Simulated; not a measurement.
# Ba on Au(111): change of the work function, part 2 of 5

How does one ordered layer of Ba (hcp site) change the work function of Au(111), and what dipole does each adsorbate carry?

Plane-wave DFT, r2SCAN, built-in PAW (the session's first sound run).

So far, work function, upper face (eV): step 2 (the clean slab) 5.14.

**3. Adsorbate added**

System of this step: Ba/Au(111). The cell holds 17 atoms: 16 Au and 1 Ba. Cell: a = 5.770 Å, b = 5.770 Å, c = 28.478 Å, α = 90.0°, β = 90.0°, γ = 60.0°. Vacuum lies along c.

The clean slab as it ended is repeated in the plane and the adsorbate is set on one face; the cell's size fixes the coverage, and the k-mesh shrinks with it to keep the sampling density about even. Adsorbate and upper layers relax, since the dipole depends on the height.

File input.yaml:

```yaml
crystal:
  lattice:
    - [5.7699913344, 0.0, 0.0]
    - [2.8849956672, 4.9969590752, 0.0]
    - [0.0, 0.0, 28.4782395466]
  atoms:
    - { symbol: Au, position: [0.0, 0.0, 0.316030771] }
    - { symbol: Au, position: [0.1666666667, 0.1666666667, 0.3987461753] }
    - { symbol: Au, position: [0.3333333333, 0.3333333333, 0.4826491125] }
    - { symbol: Au, position: [0.0, 0.0, 0.5685256505] }
    - { symbol: Au, position: [0.0, 0.5, 0.316030771] }
    - { symbol: Au, position: [0.1666666667, 0.6666666667, 0.3987461753] }
    - { symbol: Au, position: [0.3333333333, 0.8333333333, 0.4826491125] }
    - { symbol: Au, position: [0.0, 0.5, 0.5685256505] }
    - { symbol: Au, position: [0.5, 0.0, 0.316030771] }
    - { symbol: Au, position: [0.6666666667, 0.1666666667, 0.3987461753] }
    - { symbol: Au, position: [0.8333333333, 0.3333333333, 0.4826491125] }
    - { symbol: Au, position: [0.5, 0.0, 0.5685256505] }
    - { symbol: Au, position: [0.5, 0.5, 0.316030771] }
    - { symbol: Au, position: [0.6666666667, 0.6666666667, 0.3987461753] }
    - { symbol: Au, position: [0.8333333333, 0.8333333333, 0.4826491125] }
    - { symbol: Au, position: [0.5, 0.5, 0.5685256505] }
    - { symbol: Ba, position: [0.3333333333, 0.3333333333, 0.683969229] }
kpoints:
  mp_grid: { grid: [6, 6, 1] }
hamiltonian:
  xc: r2scan
scf:
  occupations: { method: fermi_dirac, width: 0.1 }
  convergence: { dr2_threshold: 1.0e-08 }
efield:
  axis: 3
  dipole_correction: true
  ramp_position: 0.97
  ramp_width: 0.06
relax:
  f_tol: 0.02
  max_steps: 60
  constraints: [{ sites: [0, 1, 4, 5, 8, 9, 12, 13] }]
output:
  bader: true
  dos: { projected: true, e_range: [-8, 4] }
  write_potential: true
  write_density: true
  volumetric_format: npy
  elf: true
```

On the command line:

```sh
$ dft run input.yaml --threads 4 --pin off --max-ram 12288MiB --backend cpu --events-out ev --progress --plain --runs-dir out
```

Numbers of over 12 decimals in the logs are rounded to 6 here.

Log:

```text
[...]
Crystal: 17 atoms, lattice volume = 821.096 Å³
Basis set: ecut = 500 eV, 20923 PW (Γ), exchange–correlation on 180×180×864 points (64 copies of the dense FFT grid, shifted against one another)
Bands: 189, of which v1, the nominal top of the filled ones, is band 157 counted from 1 (156 counted from 0)
Symmetry: 6 space group operations
[...]
k-points: 7 of 36 (time reversal used)
[...]
SCF iter   1: F=—  HF=-216578.485899 eV  |F-HF|=—  |Δ(HF+E_count)|=         —  Δρ=8.64e-3  dr2=1.42e0  dr2_τ=6.04e-2  ethr=1.77e-3  p=0.465 e·Å  D=1.03e-1 V/Å  ΔV_dip=-2.92 eV  dr2_dipole=4.41e-3  V_vac-E_F(+/−)=2.01/4.93 eV  ⟨swp⟩=8.6  Hψ=5850  notcnv=0  defer=79
[...]
SCF iter  12: F=-216578.441300 eV  HF=-216578.441300 eV  |F-HF|=1.31e-9  |Δ(HF+E_count)|=   1.15e-8  Δρ=3.95e-7  dr2=5.63e-9  dr2_τ=1.69e-10  ethr=3.18e-12  p=0.390 e·Å  D=8.60e-2 V/Å  ΔV_dip=-2.45 eV  dr2_dipole=9.58e-10  V_vac-E_F(+/−)=2.73/5.18 eV  ⟨swp⟩=20.4  Hψ=11502  notcnv=0
SCF 1 converged in 12 iterations: F = -216578.441300 eV  dr2 = 5.63e-9
[...]
relax step   1: F+E_penalty+E_count = -216578.44130033 eV  Δ(F+E_penalty+E_count) = +0.000e0 eV  max|allowed force component| = 1.328e0 eV/Å  Δτ_max = 0.0000 Å  (12 SCF iters, accepted)
[...]
SCF iter  12: F=-216578.767312 eV  HF=-216578.767312 eV  |F-HF|=4.05e-9  |Δ(HF+E_count)|=   1.64e-8  Δρ=5.28e-7  dr2=5.19e-9  dr2_τ=5.72e-10  ethr=3.18e-12  p=0.405 e·Å  D=8.92e-2 V/Å  ΔV_dip=-2.54 eV  dr2_dipole=1.81e-10  V_vac-E_F(+/−)=2.66/5.20 eV  ⟨swp⟩=13.9  Hψ=10578  notcnv=0
SCF 2 converged in 12 iterations: F = -216578.767312 eV  dr2 = 5.19e-9
relax step   2: F+E_penalty+E_count = -216578.76731178 eV  Δ(F+E_penalty+E_count) = -3.260e-1 eV  max|allowed force component| = 1.263e0 eV/Å  Δτ_max = 0.1626 Å  (12 SCF iters, accepted)
SCF iter   1: F=—  HF=-216578.364958 eV  |F-HF|=—  |Δ(HF+E_count)|=         —  Δρ=2.17e-3  dr2=1.23e-1  dr2_τ=1.30e0  ethr=3.41e-4  p=0.405 e·Å  D=8.92e-2 V/Å  ΔV_dip=-2.54 eV  dr2_dipole=5.84e-3  V_vac-E_F(+/−)=2.67/5.22 eV  ⟨swp⟩=9.1  Hψ=3796  notcnv=0  defer=89
[...]
SCF iter  13: F=-216579.018545 eV  HF=-216579.018545 eV  |F-HF|=1.25e-9  |Δ(HF+E_count)|=   6.84e-9  Δρ=2.55e-7  dr2=1.86e-9  dr2_τ=9.86e-11  ethr=3.18e-12  p=0.426 e·Å  D=9.38e-2 V/Å  ΔV_dip=-2.67 eV  dr2_dipole=5.41e-11  V_vac-E_F(+/−)=2.54/5.22 eV  ⟨swp⟩=15.6  Hψ=9889  notcnv=0
SCF 3 converged in 13 iterations: F = -216579.018545 eV  dr2 = 1.86e-9
relax step   3: F+E_penalty+E_count = -216579.01854453 eV  Δ(F+E_penalty+E_count) = -2.512e-1 eV  max|allowed force component| = 8.530e-1 eV/Å  Δτ_max = 0.1950 Å  (13 SCF iters, accepted)
[...]
relax step   4: F+E_penalty+E_count = -216579.14169867 eV  Δ(F+E_penalty+E_count) = -1.232e-1 eV  max|allowed force component| = 1.681e-1 eV/Å  Δτ_max = 0.1949 Å  (12 SCF iters, accepted)
[...]
relax step   5: F+E_penalty+E_count = -216579.18118393 eV  Δ(F+E_penalty+E_count) = -3.949e-2 eV  max|allowed force component| = 1.627e-1 eV/Å  Δτ_max = 0.1361 Å  (12 SCF iters, accepted)
[...]
relax step   6: F+E_penalty+E_count = -216579.19914447 eV  Δ(F+E_penalty+E_count) = -1.796e-2 eV  max|allowed force component| = 1.464e-1 eV/Å  Δτ_max = 0.1678 Å  (12 SCF iters, accepted)
[...]
relax step   7: F+E_penalty+E_count = -216579.20764903 eV  Δ(F+E_penalty+E_count) = -8.505e-3 eV  max|allowed force component| = 8.643e-2 eV/Å  Δτ_max = 0.1576 Å  (12 SCF iters, accepted)
[...]
relax step   8: F+E_penalty+E_count = -216579.20985941 eV  Δ(F+E_penalty+E_count) = -2.210e-3 eV  max|allowed force component| = 4.256e-2 eV/Å  Δτ_max = 0.0916 Å  (13 SCF iters, accepted)
SCF iter   1: F=—  HF=-216579.166828 eV  |F-HF|=—  |Δ(HF+E_count)|=         —  Δρ=3.64e-4  dr2=4.34e-3  dr2_τ=9.17e-2  ethr=5.46e-6  p=0.502 e·Å  D=1.11e-1 V/Å  ΔV_dip=-3.15 eV  dr2_dipole=8.74e-4  V_vac-E_F(+/−)=2.09/5.24 eV  ⟨swp⟩=2.9  Hψ=2731  notcnv=0  defer=101
[...]
SCF iter  10: F=-216579.210290 eV  HF=-216579.210290 eV  |F-HF|=1.51e-9  |Δ(HF+E_count)|=   2.25e-8  Δρ=4.99e-7  dr2=8.87e-9  dr2_τ=4.06e-10  ethr=3.18e-12  p=0.506 e·Å  D=1.11e-1 V/Å  ΔV_dip=-3.17 eV  dr2_dipole=1.14e-9  V_vac-E_F(+/−)=2.06/5.24 eV  ⟨swp⟩=14.1  Hψ=9993  notcnv=0
SCF 9 converged in 10 iterations: F = -216579.210290 eV  dr2 = 8.87e-9
relax step   9: F+E_penalty+E_count = -216579.21028963 eV  Δ(F+E_penalty+E_count) = -4.302e-4 eV  max|allowed force component| = 3.700e-3 eV/Å  Δτ_max = 0.0227 Å  (10 SCF iters, accepted)
NSCF: frozen V_eff on 7 k-points
[...]
SCF iter   2: F=-216579.210290 eV  HF=-216579.210290 eV  |F-HF|=1.37e-9  |Δ(HF+E_count)|=   7.48e-9  Δρ=5.01e-7  dr2=5.94e-9  dr2_τ=2.90e-10  ethr=2.83e-12  p=0.506 e·Å  D=1.11e-1 V/Å  ΔV_dip=-3.17 eV  dr2_dipole=4.36e-12  V_vac-E_F(+/−)=2.06/5.24 eV  ⟨swp⟩=9.7  Hψ=8875  notcnv=0
SCF 10 converged in 2 iterations: F = -216579.210290 eV  dr2 = 5.94e-9
[...]
SCF converged after 2 iterations
Free energy (F): -216579.210290 eV
[...]
Internal energy: -216578.937479 eV  (E = F + TS)
E sigma→0 (E₀):  -216579.073884 eV
Entropy (-TS):   -0.272811 eV (-16.048 meV/atom)
Fermi energy:    5.111371 eV
Dipole field:    D = 0.111475 V/Å  (p = 0.505838 e·Å, saw-weighted, corrected)
Work function:   Φ+ = 2.0627 eV   Φ− = 5.2374 eV
[...]
--- Forces (eV/Å), atoms counted from 1 ---
  atom   1  Au     0.00000000     0.00000000    -0.35605567
  atom   2  Au     0.02754158     0.01590114     0.37354153
  atom   3  Au    -0.00000000     0.00000000     0.00029757
  atom   4  Au    -0.00000000     0.00000000     0.00310982
  atom   5  Au     0.00999813    -0.00577242    -0.35268014
  atom   6  Au    -0.00000000    -0.03180228     0.37354153
  atom   7  Au    -0.00069701     0.00040242     0.00010635
  atom   8  Au     0.00152399    -0.00087988     0.00153802
  atom   9  Au     0.00000000     0.01154484    -0.35268014
  atom  10  Au    -0.02754158     0.01590114     0.37354153
  atom  11  Au    -0.00000000    -0.00080484     0.00010635
  atom  12  Au    -0.00000000     0.00175975     0.00153802
  atom  13  Au    -0.00999813    -0.00577242    -0.35268014
  atom  14  Au    -0.00000000     0.00000000     0.28893593
  atom  15  Au     0.00069701     0.00040242     0.00010635
  atom  16  Au    -0.00152399    -0.00087988     0.00153802
  atom  17  Ba    -0.00000000     0.00000000    -0.00369304
  max |Σ_I F_I| component: 1.12e-4 eV/Å
--- Band table (eV; the first three rows and the last of 7) ---
  k-point 0: bands = [... 153 lower, 5.0104, 5.1780, 5.1780, 5.3179, 5.9522, 6.0043, 6.0043, 6.2907, ... 28 higher]
  k-point 1: bands = [... 153 lower, 4.1901, 4.9152, 5.0442, 5.1271, 5.2940, 5.4504, 5.6380, 5.8544, ... 28 higher]
  k-point 2: bands = [... 153 lower, 4.0292, 4.2591, 4.9577, 5.0839, 5.3415, 5.5006, 5.5459, 6.1772, ... 28 higher]
  k-point 6: bands = [... 153 lower, 2.8930, 3.7321, 3.8034, 3.8824, 5.5365, 5.6067, 5.9089, 6.1306, ... 28 higher]
--- Relaxed structure (9 steps of the walk, 9 accepted, 0 SCFs on fresh bases) ---
  F+E_penalty+E_count = -216579.21028963 eV   max|allowed force component| = 3.700e-3 eV/Å
  atoms:
    - { symbol: Au, position: [1.306144734831743e-17, 1.3061447348317423e-17, 0.316031] }
    - { symbol: Au, position: [0.166667, 0.166667, 0.398746] }
    - { symbol: Au, position: [0.333333, 0.333333, 0.483691] }
    - { symbol: Au, position: [1.306144734831743e-17, 1.3061447348317423e-17, 0.597668] }
    - { symbol: Au, position: [2.7755575615628914e-17, 0.500000, 0.316031] }
    - { symbol: Au, position: [0.166667, 0.666667, 0.398746] }
    - { symbol: Au, position: [0.330069, 0.834966, 0.483284] }
    - { symbol: Au, position: [-0.00660233, 0.503301, 0.568246] }
    - { symbol: Au, position: [0.5, 1.3061447348317423e-17, 0.316031] }
    - { symbol: Au, position: [0.666667, 0.166667, 0.398746] }
    - { symbol: Au, position: [0.834966, 0.330069, 0.483284] }
    - { symbol: Au, position: [0.503301, -0.00660233, 0.568246] }
    - { symbol: Au, position: [0.5, 0.500000, 0.316031] }
    - { symbol: Au, position: [0.666667, 0.666667, 0.398746] }
    - { symbol: Au, position: [0.834966, 0.834966, 0.483284] }
    - { symbol: Au, position: [0.503301, 0.503301, 0.568246] }
    - { symbol: Ba, position: [0.333333, 0.333333, 0.659854] }
--- Bader charges: 17 sites ---
  site symbol  charge [e]  shift [e]
     0     Au     -0.0281     0.0000
     1     Au      0.0361     0.0000
     2     Au      0.0045     0.0000
     3     Au     -0.5651     0.0000
     4     Au     -0.0307     0.0000
     5     Au      0.0361     0.0000
     6     Au     -0.0168     0.0000
     7     Au     -0.2119     0.0000
     8     Au     -0.0307     0.0000
     9     Au      0.0361     0.0000
    10     Au     -0.0168     0.0000
    11     Au     -0.2119     0.0000
    12     Au     -0.0307     0.0000
    13     Au      0.0446     0.0000
    14     Au     -0.0168     0.0000
    15     Au     -0.2119     0.0000
    16     Ba      1.2138     0.0000
  estimated error of the sums over rays = 4.1e-4 e
```

It took 11 min on 4 threads of Arm Neoverse V2, shared host; peak memory 6 GiB.

The steps of the relaxation:

```
step  energy less that of the first step (eV)  largest force component (eV/Å)
   1                                   0.0000                          1.3282
   2                                  -0.3260                          1.2627
   3                                  -0.5772                          0.8530
   4                                  -0.7004                          0.1681
   5                                  -0.7399                          0.1627
   6                                  -0.7578                          0.1464
   7                                  -0.7663                          0.0864
   8                                  -0.7686                          0.0426
   9                                  -0.7690                          0.0037
```

The run keeps the 6 symmetry operations that it works with, so distortions that break them were not tested.

The atoms that moved most (Å):

```
atom      dx      dy      dz  length
 Au4   0.000   0.000   0.830   0.830
Ba17   0.000   0.000  -0.687   0.687
Au16   0.029   0.016  -0.008   0.034
Au12   0.000  -0.033  -0.008   0.034
 Au8  -0.029   0.016  -0.008   0.034
 Au3   0.000   0.000   0.030   0.030
 Au7  -0.014   0.008   0.018   0.024
Au11   0.000  -0.016   0.018   0.024
```

This step gave:

```
energy at zero smearing        : -216579.0739 eV
work function, upper face      : 2.063 eV
work function, lower face      : 5.237 eV
dipole along the normal        : 0.5058 e·Å
step between the vacuum levels : -3.175 eV
```

Running mean over 2.356 Å of the planar mean; the ramp of the sawtooth is left out. Electron's electrostatic potential energy less the Fermi level against z:

```
z (Å)  electron's electrostatic potential energy less the Fermi level (eV)
    4                                                                 5.24
    5                                                                 5.23
    6                                                                 5.18
    7                                                                 4.20
    8                                                                -3.23
    9                                                                -8.04
   10                                                                -8.44
   11                                                                -8.56
   12                                                                -8.24
   13                                                                -8.11
   14                                                                -8.24
   15                                                                -6.51
   16                                                                -7.15
   17                                                                -6.87
   18                                                                -3.15
   19                                                                -2.27
   20                                                               -0.749
   21                                                                 1.22
   22                                                                 1.81
   23                                                                 1.99
   24                                                                 2.04
   25                                                                 2.06
```

The density of states has structure finer than the step of the table below, so its rows give means over 0.25 eV, whole bins alone (the curve runs from -8 to 1.98 eV). Peaks (eV: height): -5.590: 62.7, -5.530: 56.8, -5.050: 54.9, -4.660: 68.9, -3.730: 66.7, -3.310: 63.9, -2.440: 56.9.

The density of states by energy, zero at the Fermi level; means over each step:

```
energy (eV)  density of states (states/eV a cell)
      -7.75                                  2.07
      -7.50                                  3.34
      -7.25                                  5.04
      -7.00                                  12.4
      -6.75                                  15.7
      -6.50                                  21.7
      -6.25                                  33.1
      -6.00                                  24.2
      -5.75                                  24.9
      -5.50                                  31.6
      -5.25                                  26.8
      -5.00                                  36.1
      -4.75                                  36.4
      -4.50                                  42.5
      -4.25                                  41.3
      -4.00                                  32.7
      -3.75                                  38.2
      -3.50                                  30.4
      -3.25                                  40.9
      -3.00                                  43.6
      -2.75                                  32.2
      -2.50                                  36.9
      -2.25                                  41.1
      -2.00                                  20.4
      -1.75                                  7.57
      -1.50                                  4.66
      -1.25                                  7.82
      -1.00                                  4.83
      -0.75                                  3.35
      -0.50                                  2.87
      -0.25                                  5.66
       0.00                                  9.78
       0.25                                  4.87
       0.50                                  7.08
       0.75                                  5.44
       1.00                                  5.08
       1.25                                  7.67
       1.50                                  9.71
       1.75                                  8.74
```

Projected DOS per atom over height of the atomic layer and energy from the Fermi level. Layers: Au4 Au4 Au4 Au3 Au Ba from below.

Ten even steps from '_' (0.02 states/eV) to '@' (5.12 states/eV), each cell a mean:
```
____________
____________
____________
__________..
____________
____________
____________
____________
......______
++++==----__
==------##__
++::====@@__
==::--==##__
++----++++__
======**--__
--======::__
::::--==..__
::------..__
::==--..____
..::::..____
____________
____________
```
Columns: height of the atomic layer (Å) from 9 to 18.8 (not evenly spaced); rows upwards: energy from the Fermi level (eV) from -7.96 to 1.95.

ELF in the ca plane at fractional y = 0.330, with atoms of Au and Ba within 0.2 Å of it. It is the smooth field of the valence electrons, not physical close to the nuclei.

Ten even steps from '0' (0.00) to '9' (0.86), each cell a mean:
```
21223222245653222332222110000112222110000000
11112222357764212222222221111123322110000000
11112222467864211222222221111223322110000000
11122222356664222222222110000122222110000000
21233322234442223332221100000011222110000000
22244432122222224443321011100001122110000000
22244432122222223443311467641000112110000000
21233322234442222333215999984100111110000000
11122222356664222222128956997200011110000000
11112222367864222222149600797300011110000000
11122222357764222222138722897300011110000000
21223322245553222223226999995100011110000000
22234432223332223333312699862000111110000000
22345432122221224443321134310000122110000000
22234432223332223443221000000001222110000000
```
Columns run along c (16.0 Å, from fractional 0.35 to 0.91 of the cell), rows up along a (5.8 Å). Atoms in or near the plane, at fractional coordinates: Au at (0.48, 0.33), Au at (0.48, 0.83), Ba at (0.66, 0.33).

Electrostatic potential energy in the ca plane at fractional y = 0.330, with atoms of Au and Ba within 0.2 Å of it. With pseudopotentials it is smooth inside the atoms' cores, unlike the true potential.

Ten even steps from '0' (-40 eV) to '9' (8 eV), each cell a mean:
```
99988899851137999889999999999999999999999999
99999999610005899999999999999999999999999999
99999999610004899999999999999999999999999999
99998899730016999999999999999999999999999999
99876789975468998778999999999999999999999999
89854579998899987558999998999999999999999999
89854579998899987558998877789999999999999999
99977789974468998778987433578999999999999999
99998999730016999999984100258999999999999999
99999999610004899999973000147899999999999999
99999999710005899999974100147899999999999999
99987899852137999889986311368999999999999999
89865689987789997668998655788999999999999999
89853479999999986457999888899999999999999999
89865689987789997668999999999999999999999999
```
Columns run along c (16.0 Å, from fractional 0.35 to 0.91 of the cell; values clipped at the 3rd and 97th percentile), rows up along a (5.8 Å). Atoms in or near the plane, at fractional coordinates: Au at (0.48, 0.33), Au at (0.48, 0.83), Ba at (0.66, 0.33).

Valence density in the ca plane at fractional y = 0.330, with atoms of Au and Ba within 0.2 Å of it. It is the smooth field of the valence electrons, not physical close to the nuclei.

Values in units of 1e0 e/Å³, 8 rows by 16 columns, each cell a mean:
```
0.2 0.3 0.3 3.4 4.4 0.3 0.3 0.2 0.0 0.0 0.0 0.0 0.0 0.0 0.0 0.0
0.1 0.2 0.2 5.1 6.6 0.3 0.2 0.1 0.0 0.0 0.0 0.0 0.0 0.0 0.0 0.0
0.3 1.0 0.4 0.9 1.1 0.3 0.8 0.2 0.0 0.0 0.0 0.0 0.0 0.0 0.0 0.0
0.3 1.3 0.5 0.4 0.4 0.3 1.1 0.3 0.3 0.3 0.0 0.0 0.0 0.0 0.0 0.0
0.2 0.3 0.3 3.3 4.4 0.3 0.3 0.2 1.0 1.0 0.2 0.0 0.0 0.0 0.0 0.0
0.1 0.2 0.2 5.0 6.8 0.3 0.2 0.2 1.0 1.0 0.2 0.0 0.0 0.0 0.0 0.0
0.3 1.0 0.4 0.8 1.1 0.3 0.7 0.2 0.6 0.6 0.1 0.0 0.0 0.0 0.0 0.0
0.3 1.3 0.5 0.3 0.4 0.3 1.2 0.3 0.1 0.1 0.0 0.0 0.0 0.0 0.0 0.0
```
Columns run along c (16.0 Å, from fractional 0.35 to 0.91 of the cell), rows up along a (5.8 Å). Atoms in or near the plane, at fractional coordinates: Au at (0.48, 0.33), Au at (0.48, 0.83), Ba at (0.66, 0.33).

The relaxation took 9 steps and lowered the energy by 0.77 eV; the largest force on the free atoms ends at 0.0037 eV/Å.

By hand: a sheet of dipoles makes a step −p/(ε₀A) in the electron's potential. With e/ε₀ = 180.95 V·Å, p = 0.5058 e·Å and A = 28.83 Å², that is −180.95 × (0.5058) / 28.83 = -3.175 eV, and the two vacuum levels of the run differ by -3.175 eV.

The covered face has 2.06 eV, -3.08 eV against the clean one; the bare back face has moved by +0.14 eV, a measure of how thin the slab is.

(Continued in part 3 of 5.)

[Logs are printed without paths, hosts, clocks, repeated set-up lines and the standing remarks that a program may print on its own settings, such as how far it seeks lower states.]

[Hosts, paths, dates, database ids (printed as entryN), source tags and the programs' standing remarks are cut or masked in the printed files.]

[Maps of the electrostatic potential energy from the program leave out the sawtooth potential of an applied field or a dipole correction, so their vacuum need not be flat; planar profiles and work functions include it.]
